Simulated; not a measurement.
The compound is RhCl3 (honeycomb trihalide sheet).

The cell holds 8 atoms: 2 Rh and 6 Cl. Cell: a = 6.075 Å, b = 6.075 Å, c = 29.523 Å, α = 90.0°, β = 90.0°, γ = 120.0°. Vacuum lies along c.

```xyz
8
Lattice="-2.4799 4.9599 2.4799 4.9599 -2.4799 2.4799 17.0452 17.0452 -17.0452" Properties=species:S:1:pos:R:3
Rh    7.9248    5.4449   -2.9649
Rh    5.4449    7.9248   -2.9649
Cl    5.3228    7.9581   -5.3228
Cl    7.9581    5.3228   -5.3228
Cl    7.8028    7.8028   -2.9982
Cl    3.0870    7.8915   -3.0870
Cl    7.8915    3.0870   -3.0870
Cl    5.5669    5.5669   -2.9316
```

The structure was relaxed with PBE. The structure was generated from a model, not taken from a measurement. The runs that relaxed it are not among those shown. The program's search for lower electronic states was switched off, so nothing shows that the state found is the lowest. PAW set soft_2, made with PBE.

A constrained-RPA run (non-magnetic PBE; Rh eg, bands c1 to c4, 6×6×1 mesh, medium accuracy) builds 4 functions on bands 0.39 eV wide, with 0.0 electrons in the window. The bare on-site interaction is 9.8 eV and the bare J 0.48 eV.

Q: Estimate U, U′ and J.

On the Rh eg shell, U = 3.02 eV (31 % of the bare value), U′ = 2.47 eV, J = 0.28 eV.

The parent state is non-magnetic and the interaction static (zero frequency); U depends on the window and the orbitals, so it belongs to this model alone.

Cost of the run (SCF and constrained RPA, PBE, RhCl3, 8 atoms, k-mesh 6×6×1, cutoff 420 eV, screening k-mesh 6×6×1): 10 min of wall time on 8 threads of Arm Neoverse V2, shared host.

[Paths, hosts, dates, memory and timing lines, banners, echoed tables and standing remarks are left out of the program output.]

[Logs are printed without paths, hosts, clocks, repeated set-up lines and the standing remarks that a program may print on its own settings, such as how far it seeks lower states.]

[Runs of the session that timed out or met a known fault of the program may be left out.]

[Hosts, paths, dates, database ids (printed as entryN), source tags and the programs' standing remarks are cut or masked in the printed files.]
